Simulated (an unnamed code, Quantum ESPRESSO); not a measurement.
# CaPb in the L10 ordering: electron–phonon coupling with Quantum ESPRESSO

Aim: mode couplings and λ of CaPb in the L10 ordering by double-delta sums in Quantum ESPRESSO. The first relaxation steps of the session are not shown, so no cell shown is the starting entry, unless a step says so.

Program: the unnamed code and Quantum ESPRESSO 7.5. Level of theory: DFT PBEsol, scalar-relativistic, plane waves, PAW, in the first sound run; inputs show where later runs differ. Results are calculated unless marked as measured.

The structure was built from a prototype and need not be the compound's stable phase.

### 1. The cell after earlier relaxation steps

The structure is tetragonal, space group P4/mmm (No. 123). The conventional cell has a = 3.535 Å, b = 3.535 Å, c = 4.560 Å, α = 90.00°, β = 90.00°, γ = 90.00°. Ca has 8 Pb at 3.38 Å and 4 Ca at 3.53 Å nearest. Pb has 8 Ca at 3.38 Å and 4 Pb at 3.53 Å nearest. Farther neighbours are not listed.

Structure file:

```cif
data_structure
_symmetry_space_group_name_H-M 'P4/mmm'
_symmetry_Int_Tables_number 123
_cell_length_a 3.5349
_cell_length_b 3.5349
_cell_length_c 4.5598
_cell_angle_alpha 90.000
_cell_angle_beta 90.000
_cell_angle_gamma 90.000
_cell_volume 56.98
loop_
_atom_site_label
_atom_site_type_symbol
_atom_site_symmetry_multiplicity
_atom_site_Wyckoff_symbol
_atom_site_fract_x
_atom_site_fract_y
_atom_site_fract_z
_atom_site_occupancy
Ca1 Ca 1 a 0.00000 0.00000 0.00000 1
Pb1 Pb 1 d 0.50000 0.50000 0.50000 1
```

### 2. Tight relaxation

Residual forces and stress shift phonon frequencies, so the cell is relaxed again, with tight thresholds and the mesh and smearing of this input. Earlier relaxation steps are not shown.

The input, input.yaml:

```yaml
crystal:
  lattice:
    - [3.5349302578, 0.0, 0.0]
    - [0.0, 3.5349302578, 0.0]
    - [0.0, 0.0, 4.5598415844]
  atoms:
    - { symbol: Ca, position: [0.0, 0.0, 0.0] }
    - { symbol: Pb, position: [0.5, 0.5, 0.5] }
kpoints:
  mp_grid: { grid: [8, 8, 6] }
hamiltonian:
  xc: pbesol
scf:
  occupations: { method: methfessel_paxton, width: 0.2 }
output:
  forces: true
  stress: true
  eigenvalues: true
relax:
  adjacent_minimum: "off"
  f_tol: 0.001
  max_steps: 60
  cell: { stress_tol: 0.01 }
```

Command:

```sh
> dft run input.yaml --threads 4 --pin off --max-ram 8192MiB --backend cpu --events-out ev --progress --plain --runs-dir out
```

Numbers of over 12 decimals in the logs are rounded to 6 here.

Log:

```text
[the first part of the log is left out]
  E_xc         = -354.787127
  E_vxc        = -303.265332  (∫ρ·V_xc dr)
  E_paw        = -11095.251499  (= ΣΔE_a)
  E_vpaw       = -405.102667  (= ΣTr[D̂ρ^β])
  E_aug_tail   = 0.000040  (compensation charges beyond the density's cutoff)
  E_ewald      = -1989.659564
  E_core_change = 0.180911  (= ΣΔE_core)
  E_smearing   = 0.000026  (= −TS)
  E_closure    = 0.000000  (closes the sum)
  Σ components = -13549.822358   (vs F -13549.822358, Δ=0.00e0)
--- Forces (eV/Å), atoms counted from 1 ---
  atom   1  Ca    -0.00000000    -0.00000000     0.00000000
  atom   2  Pb     0.00000000    -0.00000000     0.00000000
  max |Σ_I F_I| component: 1.13e-28 eV/Å
--- Stress (GPa, compression-positive) ---
        0.004033       0.000000       0.000000
        0.000000       0.004033       0.000000
        0.000000       0.000000       0.003817
  P = ⅓ Tr σ = 0.0040 GPa (0.040 kbar)
--- Band table (eV; the first three rows and the last of 60) ---
  k-point 0: bands = ["-31.4945", "-12.5761", "-12.5222", "-12.5222", "-6.9504", "-6.7775", "-6.6969", "-6.6966", "-6.6966", "-0.3406", "9.1251", "9.7422", "10.9353", "13.2205", "13.2205", "13.6661"]
  k-point 1: bands = ["-31.4943", "-12.5835", "-12.5225", "-12.5225", "-6.9500", "-6.7714", "-6.6967", "-6.6957", "-6.6957", "-0.2055", "7.5156", "10.9519", "11.1861", "12.5409", "12.5409", "14.3371"]
  k-point 2: bands = ["-31.4939", "-12.5982", "-12.5232", "-12.5232", "-6.9490", "-6.7593", "-6.6964", "-6.6938", "-6.6938", "0.1041", "6.0620", "10.9861", "12.0018", "12.0018", "12.2227", "14.3252"]
  k-point 59: bands = ["-31.4573", "-12.7160", "-12.7160", "-12.5454", "-6.8614", "-6.7694", "-6.7694", "-6.6098", "-6.5703", "3.3658", "7.5599", "7.5599", "8.0245", "13.1277", "13.2643", "13.2643"]
--- Relaxed structure (3 steps of the walk, 3 accepted, 1 SCFs on fresh bases) ---
  F+E_penalty+E_count = -13549.82235755 eV   max|allowed force component| = 5.724e-29 eV/Å   (the final SCF, on the basis selected at the relaxed cell)
  cell:  # Å, volume = 56.9447 Å³
    - [3.529327, 0.0, 0.0]
    - [0.0, 3.529327, 0.0]
    - [0.0, 0.0, 4.571616]
  atoms:
    - { symbol: Ca, position: [0, 0.0, 0.0] }
    - { symbol: Pb, position: [0.5, 0.5, 0.5] }
```

Elapsed: 3.4 s, on 4 threads of Arm Neoverse V1, shared host; peak memory 0.38 GiB; 12 s of CPU time.

Relaxation path:

```csv
step,energy less that of the first step (eV),largest force component (eV/Å),pressure (GPa),volume (Å³)
1,0.0000,0.0000,0.00,56.98
2,0.0000,0.0000,-0.01,56.99
3,-0.0001,0.0000,0.00,56.94
4,-0.0001,0.0000,0.00,56.94
```

The log counts 1 steps on a newly chosen plane-wave basis, not all of them marked here; energy and pressure can jump at such steps.

```csv
"conventional cell, symmetrised",before,after,change
a (Å),3.535,3.529,-0.2 %
b (Å),3.535,3.529,-0.2 %
c (Å),4.560,4.572,+0.3 %
volume (Å³/atom),28.49,28.47,-0.1 %
```

Final coordinates:

```xyz
2
Lattice="3.5293 0.0000 0.0000 0.0000 3.5293 0.0000 0.0000 0.0000 4.5716" Properties=species:S:1:pos:R:3 pbc="T T T"
Ca    0.0000    0.0000    0.0000
Pb    1.7647    1.7647    2.2858
```

Numbers from this step:

| Item | Value |
| --- | --- |
| pressure | 0.003961 GPa |
| volume per atom | 28.47 Å³ |
| metallic on mesh | yes |
| gap on the k-mesh | 0 eV |

The largest force is now zero by symmetry and the largest stress component 0.0040 GPa.

### 3. Second program, ground state

ph.x needs a tightly converged ground state on the same k mesh; the cell is that of the step before.

This step: DFT PBEsol, scalar-relativistic, plane waves, GBRV ultrasoft pseudopotentials (Quantum ESPRESSO 7.5).

The input, pw.in:

```
 &control
    calculation='scf',
    prefix='x',
    outdir='./tmp',
    pseudo_dir='./pseudo',
    tprnfor=.true.,
    tstress=.true.,
 /
 &system
    ibrav=6,
    celldm(1)=6.66946087,
    celldm(3)=1.29532254,
    nat=2,
    ntyp=2,
    ecutwfc=45.0,
    ecutrho=360.0,
    occupations='smearing',
    smearing='gaussian',
    degauss=0.01469973,
    nbnd=22,
 /
 &electrons
    conv_thr=1.0d-11,
    mixing_beta=0.5,
 /
ATOMIC_SPECIES
 Ca     40.0780  Ca.upf
 Pb    207.2000  Pb.upf
ATOMIC_POSITIONS crystal
 Ca     0.000000000   0.000000000   0.000000000
 Pb     0.500000000   0.500000000   0.500000000
K_POINTS automatic
 6 6 4 0 0 0
```

Command:

```sh
> OMP_NUM_THREADS=1 mpirun -n 4 pw.x -nk 4 -in pw.in > pw.x.log
```

Log:

```text
Program PWSCF v.7.5

     This program is part of the open-source Quantum ESPRESSO suite
     for quantum simulation of materials; please cite
         "P. Giannozzi et al., J. Phys.:Condens. Matter 21 395502 (2009);
         "P. Giannozzi et al., J. Phys.:Condens. Matter 29 465901 (2017);
         "P. Giannozzi et al., J. Chem. Phys. 152 154105 (2020);
     in publications or presentations arising from this work. More details at

     G-vector sticks info
     --------------------
     sticks:   dense  smooth     PW     G-vecs:    dense   smooth      PW
     Sum        1281     641    193                44229    15757    2669

     Using Slab Decomposition

     bravais-lattice index     =            6
     lattice parameter (alat)  =       6.6695  a.u.
     unit-cell volume          =     384.2821 (a.u.)^3
     number of atoms/cell      =            2
     number of atomic types    =            2
     number of electrons       =        24.00
     number of Kohn-Sham states=           22
     kinetic-energy cutoff     =      45.0000  Ry
     charge density cutoff     =     360.0000  Ry
     scf convergence threshold =      1.0E-11
     mixing beta               =       0.5000
     number of iterations used =            8  plain     mixing
     Exchange-correlation= SLA  PW   PSX  PSC
                           (   1   4  10   8   0   0   0)

     celldm(1)=   6.669461  celldm(2)=   0.000000  celldm(3)=   1.295323
     celldm(4)=   0.000000  celldm(5)=   0.000000  celldm(6)=   0.000000

     crystal axes: (cart. coord. in units of alat)
               a(1) = (   1.000000   0.000000   0.000000 )
               a(2) = (   0.000000   1.000000   0.000000 )
               a(3) = (   0.000000   0.000000   1.295323 )

     reciprocal axes: (cart. coord. in units 2 pi/alat)
               b(1) = (  1.000000  0.000000  0.000000 )
               b(2) = (  0.000000  1.000000  0.000000 )
               b(3) = (  0.000000  0.000000  0.772008 )

     PseudoPot. # 1 for Ca read from file:
     ./pseudo/Ca.upf
     Pseudo is Ultrasoft + core correction, Zval = 10.0
     Using radial grid of  845 points,  6 beta functions with:
                l(1) =   0
                l(2) =   0
                l(3) =   1
                l(4) =   1
                l(5) =   2
                l(6) =   2
     Q(r) pseudized with  8 coefficients,  rinner =    1.500   1.500   1.500
                                                       1.500   1.500

     PseudoPot. # 2 for Pb read from file:
     ./pseudo/Pb.upf
     Pseudo is Ultrasoft + core correction, Zval = 14.0
     Using radial grid of  899 points,  6 beta functions with:
                l(1) =   0
                l(2) =   0
                l(3) =   1
                l(4) =   1
                l(5) =   2
                l(6) =   2
     Q(r) pseudized with  6 coefficients,  rinner =    1.000   1.000   1.000
                                                       1.000   1.000

     atomic species   valence    mass     pseudopotential
     Ca               10.00    40.07800     Ca( 1.00)
     Pb               14.00   207.20000     Pb( 1.00)

     16 Sym. Ops., with inversion, found

   Cartesian axes

     site n.     atom                  positions (alat units)
         1        Ca     tau(   1) = (   0.0000000   0.0000000   0.0000000  )
         2        Pb     tau(   2) = (   0.5000000   0.5000000   0.6476613  )

     number of k points=    30  Gaussian smearing, width (Ry)=  0.0147
                       cart. coord. in units 2pi/alat
        k(    1) = (   0.0000000   0.0000000   0.0000000), wk =   0.0138889
        k(    2) = (   0.0000000   0.0000000   0.1930021), wk =   0.0277778
        k(    3) = (   0.0000000   0.0000000  -0.3860042), wk =   0.0138889
        k(    4) = (   0.0000000   0.1666667   0.0000000), wk =   0.0555556
        k(    5) = (   0.0000000   0.1666667   0.1930021), wk =   0.1111111
        k(    6) = (   0.0000000   0.1666667  -0.3860042), wk =   0.0555556
        k(    7) = (   0.0000000   0.3333333   0.0000000), wk =   0.0555556
        k(    8) = (   0.0000000   0.3333333   0.1930021), wk =   0.1111111
        k(    9) = (   0.0000000   0.3333333  -0.3860042), wk =   0.0555556
        k(   10) = (   0.0000000  -0.5000000   0.0000000), wk =   0.0277778
        k(   11) = (   0.0000000  -0.5000000   0.1930021), wk =   0.0555556
        k(   12) = (   0.0000000  -0.5000000  -0.3860042), wk =   0.0277778
        k(   13) = (   0.1666667   0.1666667   0.0000000), wk =   0.0555556
        k(   14) = (   0.1666667   0.1666667   0.1930021), wk =   0.1111111
        k(   15) = (   0.1666667   0.1666667  -0.3860042), wk =   0.0555556
        k(   16) = (   0.1666667   0.3333333   0.0000000), wk =   0.1111111
[...]
k(   23) = (   0.3333333   0.3333333   0.1930021), wk =   0.1111111
        k(   24) = (   0.3333333   0.3333333  -0.3860042), wk =   0.0555556
        k(   25) = (   0.3333333  -0.5000000   0.0000000), wk =   0.0555556
        k(   26) = (   0.3333333  -0.5000000   0.1930021), wk =   0.1111111
        k(   27) = (   0.3333333  -0.5000000  -0.3860042), wk =   0.0555556
        k(   28) = (  -0.5000000  -0.5000000   0.0000000), wk =   0.0138889
        k(   29) = (  -0.5000000  -0.5000000   0.1930021), wk =   0.0277778
        k(   30) = (  -0.5000000  -0.5000000  -0.3860042), wk =   0.0138889

     Dense  grid:    44229 G-vectors     FFT dimensions: (  45,  45,  54)

     Smooth grid:    15757 G-vectors     FFT dimensions: (  30,  30,  40)

     Check: negative core charge=   -0.000002

     Initial potential from superposition of free atoms

     starting charge      23.9927, renormalised to      24.0000

     negative rho (up, down):  1.578E-02 0.000E+00
     Starting wfcs are   19 randomized atomic wfcs +    3 random wfcs

     Self-consistent Calculation

     iteration #  1     ecut=    45.00 Ry     beta= 0.50
     Davidson diagonalization with overlap
     ethr =  1.00E-02,  avg # of iterations =  3.7

     Threshold (ethr) on eigenvalues was too large:
     Diagonalizing with lowered threshold

     Davidson diagonalization with overlap
     ethr =  5.86E-05,  avg # of iterations =  4.4

     negative rho (up, down):  1.637E-02 0.000E+00

     total energy              =    -238.81528941 Ry
     estimated scf accuracy    <       0.01440519 Ry

     iteration #  2     ecut=    45.00 Ry     beta= 0.50
     Davidson diagonalization with overlap
     ethr =  6.00E-05,  avg # of iterations =  2.0

     negative rho (up, down):  1.694E-02 0.000E+00

[...]
iteration #  6     ecut=    45.00 Ry     beta= 0.50
     Davidson diagonalization with overlap
     ethr =  2.11E-09,  avg # of iterations =  3.9

     negative rho (up, down):  1.750E-02 0.000E+00

     total energy              =    -238.81796865 Ry
     estimated scf accuracy    <       0.00000001 Ry

     iteration #  7     ecut=    45.00 Ry     beta= 0.50
     Davidson diagonalization with overlap
     ethr =  5.29E-11,  avg # of iterations =  3.4

     negative rho (up, down):  1.750E-02 0.000E+00

     total energy              =    -238.81796866 Ry
     estimated scf accuracy    <          9.9E-10 Ry

     iteration #  8     ecut=    45.00 Ry     beta= 0.50
     Davidson diagonalization with overlap
     ethr =  4.12E-12,  avg # of iterations =  2.9

     negative rho (up, down):  1.750E-02 0.000E+00

     total energy              =    -238.81796866 Ry
     estimated scf accuracy    <          5.4E-11 Ry

     iteration #  9     ecut=    45.00 Ry     beta= 0.50
     Davidson diagonalization with overlap
     ethr =  2.26E-13,  avg # of iterations =  4.2

     negative rho (up, down):  1.750E-02 0.000E+00

     End of self-consistent calculation

          k = 0.0000 0.0000 0.0000 (  1979 PWs)   bands (ev):

   -31.2696 -12.3583 -12.2887 -12.2887  -6.7297  -6.5392  -6.4794  -6.4619
    -6.4619  -0.1272   9.3620   9.9845  11.1765  13.4359  13.4359  13.8943
    13.8943  13.9798  14.5856  18.0272  19.3406  19.4149

          k = 0.0000 0.0000 0.1930 (  1950 PWs)   bands (ev):

   -31.2692 -12.3730 -12.2893 -12.2893  -6.7288  -6.5272  -6.4791  -6.4600
    -6.4600   0.1537   6.9533  11.2104  12.0109  12.4494  12.4494  14.5737
    15.4717  15.4717  15.5451  18.0328  18.3105  18.7343

          k = 0.0000 0.0000-0.3860 (  1946 PWs)   bands (ev):

   -31.2688 -12.3876 -12.2899 -12.2899  -6.7279  -6.5153  -6.4788  -6.4581
    -6.4581   0.4956   5.7338  11.2458  12.0361  12.0361  12.8357  14.5619
    16.7862  16.9316  16.9316  17.7300  18.0456  19.5256

          k = 0.0000 0.1667 0.0000 (  1962 PWs)   bands (ev):

   -31.2649 -12.3530 -12.3467 -12.2841  -6.6897  -6.5140  -6.4978  -6.4810
    -6.4594   0.1920   9.3776  10.0487  10.3270  12.1313  13.1313  13.9230
    13.9990  15.0435  15.3853  18.0260  18.9733  20.4255

          k = 0.0000 0.1667 0.1930 (  1953 PWs)   bands (ev):

   -31.2646 -12.3660 -12.3457 -12.2842  -6.6890  -6.5027  -6.4983  -6.4831
    -6.4587   0.4401   7.2649  10.2626  11.5284  12.6436  12.7309  13.9388
    14.1004  15.8192  17.1301  18.0259  18.2734  18.7229

          k = 0.0000 0.1667-0.3860 (  1940 PWs)   bands (ev):

   -31.2642 -12.3781 -12.3453 -12.2844  -6.6883  -6.4987  -6.4911  -6.4853
    -6.4581   0.7347   6.1428  10.5717  11.3554  12.3464  13.0314  14.1600
    14.9450  16.7516  17.0770  17.7424  18.0509  20.2718

          k = 0.0000 0.3333 0.0000 (  1954 PWs)   bands (ev):

   -31.2556 -12.4607 -12.3424 -12.2748  -6.6362  -6.5343  -6.5186  -6.4543
    -6.4374   1.0479   7.3582   9.3568  11.0302  12.6493  12.8972  13.9820
    14.6349  15.6426  16.1625  17.9736  18.0554  18.2989

          k = 0.0000 0.3333 0.1930 (  1960 PWs)   bands (ev):

   -31.2553 -12.4576 -12.3507 -12.2740  -6.6346  -6.5363  -6.5288  -6.4562
    -6.4285   1.1982   7.5433   8.2847  11.3193  12.8620  13.5020  13.6751
    13.7725  16.2073  16.3662  17.8363  18.0378  18.8717

          k = 0.0000 0.3333-0.3860 (  1966 PWs)   bands (ev):

[...]
14.0253  15.7151  16.1492  18.0185  18.5659  20.6313

          k = 0.0000-0.5000 0.0000 (  1954 PWs)   bands (ev):

[...]
15.3202  15.7266  16.5797  17.0675  17.8386  18.0115

          k = 0.0000-0.5000 0.1930 (  1954 PWs)   bands (ev):

[...]
13.9247  15.8402  16.3718  18.0169  18.0929  19.0989

          k = 0.0000-0.5000-0.3860 (  1992 PWs)   bands (ev):

[...]
13.8105  15.5646  15.8661  18.0234  19.2631  19.8501

          k = 0.1667 0.1667 0.0000 (  1958 PWs)   bands (ev):

[...]
13.8235  14.6523  16.4935  18.0256  20.1916  20.8575

          k = 0.1667 0.1667 0.1930 (  1956 PWs)   bands (ev):

[...]
14.0767  14.9832  17.5254  18.0185  18.5168  19.3413

          k = 0.1667 0.1667-0.3860 (  1946 PWs)   bands (ev):

[...]
14.2944  16.0194  17.2155  18.0244  18.5339  19.8966

          k = 0.1667 0.3333 0.0000 (  1963 PWs)   bands (ev):

[...]
14.3054  15.2828  16.4589  18.0182  18.1048  18.3766

          k = 0.1667 0.3333 0.1930 (  1961 PWs)   bands (ev):

[...]
k = 0.1667 0.3333-0.3860 (  1960 PWs)   bands (ev):

[...]
k = 0.1667-0.5000 0.0000 (  1964 PWs)   bands (ev):

[...]
k = 0.1667-0.5000 0.1930 (  1954 PWs)   bands (ev):

[...]
k = 0.1667-0.5000-0.3860 (  1976 PWs)   bands (ev):

[...]
k = 0.3333 0.3333 0.0000 (  1962 PWs)   bands (ev):

[...]
k = 0.3333 0.3333 0.1930 (  1956 PWs)   bands (ev):

[...]
k = 0.3333 0.3333-0.3860 (  1962 PWs)   bands (ev):

[...]
k = 0.3333-0.5000 0.0000 (  1964 PWs)   bands (ev):

[...]
k = 0.3333-0.5000 0.1930 (  1958 PWs)   bands (ev):

[...]
14.8625  15.8161  15.9696  16.2374  16.4580  18.0277

          k = 0.3333-0.5000-0.3860 (  1964 PWs)   bands (ev):

   -31.2369 -12.4885 -12.4293 -12.3332  -6.6228  -6.5419  -6.5157  -6.4213
    -6.3667   2.9196   7.5828   8.2695   9.1821  12.1909  13.2803  13.3094
    13.7793  15.3407  15.7746  16.2839  17.4517  18.0252

          k =-0.5000-0.5000 0.0000 (  1948 PWs)   bands (ev):

   -31.2330 -12.4791 -12.4791 -12.3061  -6.6635  -6.5478  -6.5478  -6.3984
    -6.3502   3.0631   8.1606   8.1606  11.1540  12.0845  12.1590  12.1590
    12.6354  15.3921  16.6317  16.8732  16.8732  18.0277

          k =-0.5000-0.5000 0.1930 (  1964 PWs)   bands (ev):

   -31.2327 -12.4806 -12.4806 -12.3169  -6.6537  -6.5412  -6.5412  -6.3844
    -6.3501   3.2897   7.9540   7.9540   9.5029  11.7769  12.7294  12.7294
    15.3967  15.4507  15.8210  16.1970  16.1970  17.9091

          k =-0.5000-0.5000-0.3860 (  1992 PWs)   bands (ev):

   -31.2324 -12.4820 -12.4820 -12.3277  -6.6440  -6.5346  -6.5346  -6.3705
    -6.3501   3.5731   7.7738   7.7738   8.2814  13.3221  13.5066  13.5066
    13.7754  15.3381  15.3381  15.4012  16.6863  17.5541

     the Fermi energy is    10.1607 ev

!    total energy              =    -238.81796866 Ry
     estimated scf accuracy    <          3.9E-12 Ry
     smearing contrib. (-TS)   =      -0.00123827 Ry
     internal energy E=F+TS    =    -238.81673039 Ry

     The total energy is F=E-TS. E is the sum of the following terms:
     one-electron contribution =     -60.79617098 Ry
     hartree contribution      =      43.11205101 Ry
     xc contribution           =     -74.89532982 Ry
     ewald contribution        =    -146.23728059 Ry

     convergence has been achieved in   9 iterations

     negative rho (up, down):  1.750E-02 0.000E+00

     Forces acting on atoms (cartesian axes, Ry/au):

     atom    1 type  1   force =     0.00000000    0.00000000    0.00000000
     atom    2 type  2   force =     0.00000000    0.00000000    0.00000000

     Total force =     0.000000     Total SCF correction =     0.000000

     Computing stress (Cartesian axis) and pressure

     negative rho (up, down):  1.750E-02 0.000E+00
          total   stress  (Ry/bohr**3)                   (kbar)     P=        2.21
  -0.00002049   0.00000000   0.00000000           -3.01        0.00        0.00
   0.00000000  -0.00002049   0.00000000            0.00       -3.01        0.00
   0.00000000   0.00000000   0.00008600            0.00        0.00       12.65

     Writing all to output data dir ./tmp/x.save/ :
     XML data file, charge density, pseudopotentials, collected wavefunctions

   JOB DONE.
```

Numbers from this step:

```yaml
pressure: 0.2210 GPa
```

With these potentials, mesh and smearing the cell is at 0.22 GPa.

[end of part 1 of 6]

[Logs are printed without paths, hosts, clocks, repeated set-up lines and the standing remarks that a program may print on its own settings, such as how far it seeks lower states.]

[Hosts, paths, dates, database ids (printed as entryN), source tags and the programs' standing remarks are cut or masked in the printed files.]
